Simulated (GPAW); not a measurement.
# 3d dopants in InP: moments across the series

One cation of InP is replaced by one 3d element after another. What moment does each carry?

Program: GPAW 26.7.0. Level of theory: PBE; plane waves with GPAW's PAW setups, scalar-relativistic. Results are calculated unless marked as measured.

## Step 1: The structure

It takes space group P-42m (No. 111, tetragonal). Conventional cell: a = 11.738 Å, b = 11.738 Å, c = 5.869 Å, α = 90.00°, β = 90.00°, γ = 90.00°. Nearest to Ti lie 4 P at 2.54 Å. Nearest to P lie 3 In at 2.54 Å and 1 Ti at 2.54 Å. In has 4 P at 2.54 Å nearest. Nearest to P lie 4 In at 2.54 Å. Nearest to In lie 4 P at 2.54 Å. Nearest to P lie 4 In at 2.54 Å. Model cell: substitutional dopants on the host's lattice, its constants typed without a cited source, atoms not relaxed. Farther neighbours are not listed.

This is the first member shown.

## Step 2: The first member

This run shows input and output; the others differ as the table says.

File order1.py:

```python
import json
import numpy as np
from ase import Atoms
from ase.parallel import paropen, parprint
from gpaw import GPAW

atoms = Atoms(['Ti', 'P', 'In', 'P', 'In', 'P', 'In', 'P', 'In', 'P', 'In', 'P', 'In', 'P', 'In', 'P', 'In', 'P', 'In', 'P', 'In', 'P', 'In', 'P', 'In', 'P', 'In', 'P', 'In', 'P', 'In', 'P'],
    cell=[[11.738, 0.0, 0.0],
         [0.0, 11.738, 0.0],
         [0.0, 0.0, 5.869]],
    scaled_positions=[[0.0, 0.0, 0.0],
         [0.125, 0.125, 0.25],
         [0.0, 0.25, 0.5],
         [0.125, 0.375, 0.75],
         [0.25, 0.0, 0.5],
         [0.375, 0.125, 0.75],
         [0.25, 0.25, 0.0],
         [0.375, 0.375, 0.25],
         [0.0, 0.5, 0.0],
         [0.125, 0.625, 0.25],
         [0.0, 0.75, 0.5],
         [0.125, 0.875, 0.75],
         [0.25, 0.5, 0.5],
         [0.375, 0.625, 0.75],
         [0.25, 0.75, 0.0],
         [0.375, 0.875, 0.25],
         [0.5, 0.0, 0.0],
         [0.625, 0.125, 0.25],
         [0.5, 0.25, 0.5],
         [0.625, 0.375, 0.75],
         [0.75, 0.0, 0.5],
         [0.875, 0.125, 0.75],
         [0.75, 0.25, 0.0],
         [0.875, 0.375, 0.25],
         [0.5, 0.5, 0.0],
         [0.625, 0.625, 0.25],
         [0.5, 0.75, 0.5],
         [0.625, 0.875, 0.75],
         [0.75, 0.5, 0.5],
         [0.875, 0.625, 0.75],
         [0.75, 0.75, 0.0],
         [0.875, 0.875, 0.25]],
    pbc=True,
    magmoms=[1.0, 0.0, 0.0, 0.0, 0.0, 0.0, 0.0, 0.0, 0.0, 0.0, 0.0, 0.0, 0.0, 0.0, 0.0, 0.0, 0.0, 0.0, 0.0, 0.0, 0.0, 0.0, 0.0, 0.0, 0.0, 0.0, 0.0, 0.0, 0.0, 0.0, 0.0, 0.0])
atoms.calc = GPAW(mode={'name': 'pw', 'ecut': 450},
    xc='PBE',
    kpts={'size': (3, 3, 5), 'gamma': True},
    occupations={'name': 'fermi-dirac', 'width': 0.05},
    convergence={'density': 1e-05, 'energy': 1e-05},
    maxiter=200,
    mixer={'name': 'pulay', 'beta': 0.05, 'nmaxold': 6, 'weight': 50},
    symmetry={'tolerance': 1e-4},
    txt='order1.txt')
e = atoms.get_potential_energy(force_consistent=True)
res = {'free_energy': e, 'energy_sigma0': atoms.get_potential_energy(), 'fermi_energy': atoms.calc.get_fermi_level()}
res['moments'] = atoms.get_magnetic_moments().tolist()
res['total'] = atoms.get_magnetic_moment()
parprint('site moments (muB):', np.round(res['moments'], 3))
parprint(f"total moment: {res['total']:.3f} muB")
parprint(f'free energy: {e:.6f} eV')
atoms.calc.write('order1.gpw')
with paropen('results.json', 'w') as f:
    json.dump(res, f)
```

On the command line:

```bash
$ OMP_NUM_THREADS=1 mpirun -n 4 gpaw python order1.py > order1.log
```

Numbers of over 12 decimals in the logs are rounded to 6 here.

What it wrote:

```text
site moments (muB): [ 0.707 -0.013  0.005  0.001  0.005  0.001  0.002 -0.     0.     0.001
  0.005 -0.013  0.    -0.     0.002  0.001  0.     0.001  0.    -0.
  0.005 -0.013  0.002  0.001  0.    -0.     0.     0.001  0.     0.001
  0.002 -0.013]
total moment: 0.995 muB
free energy: -140.854711 eV

--- order1.txt ---
Input parameters:
  mode=PW(ecut=450),
  convergence={'density': 1e-05, 'energy': 1e-05},
  kpts=MonkhorstPack(size=(3, 3, 5), gamma=True),
  maxiter=200,
  mixer=Pulay(name='pulay', nmaxold=6, beta=0.05, weight=50, sigma=0.015, g_ss=None),
  occupations=Occupations(name='fermi-dirac', width=0.05),
  symmetry=Symmetry(tolerance=0.0001),
  xc=XC(name='PBE')

Diagonalizing LCAO Hamiltonian
Converting LCAO to pw mode
        .----------------------------.
       /|                            |
      / |                            |
     /  |  P             P           |
    /   |       P              P     |
   /  In|            In              |
  /    P|         P   P          P   |
 *      .---In------------In---------.
 |     / P   P          P  P        /
 | In /       In In         In     /
 |   /         P             P    /
 |  /nP In         IP  In        /
 | /      In            In      /
 |/                            /
 Ti------------In-------------*

Atoms  # Å, Bohr magnetons
|    | symbol |         x |         y |        z |    initial magnetic moments |
|----|--------|-----------|-----------|----------|-----------------------------|
|  0 |     Ti |  0.000000 |  0.000000 | 0.000000 | ( 0.0000,  0.0000,  1.0000) |
[...]
Zero:              2.930080
  External:          0.000000
  Xc:             -169.790563
  Entropy:          -0.049117
  Spinorbit:         0.000000
  ----------------------------
  Free energy:    -140.854711
  Extrapolated:   -140.830152

dipole moment: (-155.490118, -155.490118, -156.567490)  # |e|*Ang

Total magnetic moment: (0.000000, 0.000000, 0.994789)

Local magnetic moments
|        x |        y |         z |
|----------|----------|-----------|
| 0.000000 | 0.000000 |  0.706547 |  # Ti   0
| 0.000000 | 0.000000 | -0.013365 |  # P    1
| 0.000000 | 0.000000 |  0.005345 |  # In   2
| 0.000000 | 0.000000 |  0.000548 |  # P    3
| 0.000000 | 0.000000 |  0.005345 |  # In   4
[...]
| 0.000000 | 0.000000 |  0.000025 |  # In  28
| 0.000000 | 0.000000 |  0.000548 |  # P   29
| 0.000000 | 0.000000 |  0.002196 |  # In  30
| 0.000000 | 0.000000 | -0.013365 |  # P   31

Fermi level: 5.540
Eigenvalues  # (at kpt = [0.000, 0.000, 0.000])
| band index |      eig [eV] | occ [0-1] |      eig [eV] | occ [0-1] |
|------------|---------------|-----------|---------------|-----------|
|          0 |       -52.359 |     1.000 |       -51.570 |     1.000 |
|        ... |               |           |               |           |
|        136 |         3.658 |     1.000 |         3.709 |     1.000 |
|        137 |         3.744 |     1.000 |         3.770 |     1.000 |
|        138 |         3.744 |     1.000 |         3.770 |     1.000 |
|        139 |         3.792 |     1.000 |         3.789 |     1.000 |
[...]
|        149 |         6.952 |     0.000 |         7.093 |     0.000 |
|        150 |         6.988 |     0.000 |         7.124 |     0.000 |
|        151 |         6.988 |     0.000 |         7.124 |     0.000 |
|        ... |               |           |               |           |
|        176 |         9.392 |     0.000 |         9.419 |     0.000 |

No gap
No difference between direct/indirect transitions

[key lines of the parts left out:]
Converged in 27 steps
```

It took 9.1 min on 4 MPI ranks of Intel Xeon 6975P-C (Granite Rapids), shared host; peak memory 3.2 GiB; 36 min of CPU time.

After 27 cycles the largest moment stands at 0.707 μB.

## Step 3: The series

All use a 3×3×5 mesh. Each dopant starts with a moment; a run without spin polarisation gives the energy that the moment gains.

```csv
dopant,moment in its sphere (μB),net moment (μB a cell),largest moment elsewhere (μB),gain by spin polarisation (meV)
Ti,+0.71,0.99,-0.01,151
V,+1.87,2.00,-0.03,840
Cr,+3.03,3.00,-0.06,1245
Mn,+3.87,4.01,-0.03,1726
Fe,+3.42,4.89,+0.06,1337
Co,+2.05,2.33,+0.01,686
Ni,+1.28,2.68,+0.08,262
Cu,-0.00,0.00,-0.00,-0
```

## Step 4: Summary of results

* largest net moment: 4.89 μB (Fe)
* within 0.02 of a whole number of μB: Ti 0.99, V 2.00, Cr 3.00, Mn 4.01
* no settled moment: Cu

What this shows: The net moment is largest for Fe, 4.89 μB, and vanishes or is a mere residue for Cu. Ti, V, Cr and Mn give a whole number of μB, as a fixed count of unpaired electrons does. Each dopant had one start, so another spin state can lie lower; in so small a cell the dopant levels widen into bands, and with the smearing this can quench a moment. The atoms were not relaxed, which can shift moments and couplings. Trends hold for the rows shown; the series may have further members. Spin–orbit coupling is left out.

[Logs and program files are shortened in this print: banners, set-up blocks, solver, clock and traceback lines can be left out without a mark of their own.]

[Logs are printed without paths, hosts, clocks, repeated set-up lines and the standing remarks that a program may print on its own settings, such as how far it seeks lower states.]

[Hosts, paths, dates, database ids (printed as entryN), source tags and the programs' standing remarks are cut or masked in the printed files.]

[Where a cell is said to come from a database of computed structures, the database is the Materials Project.]
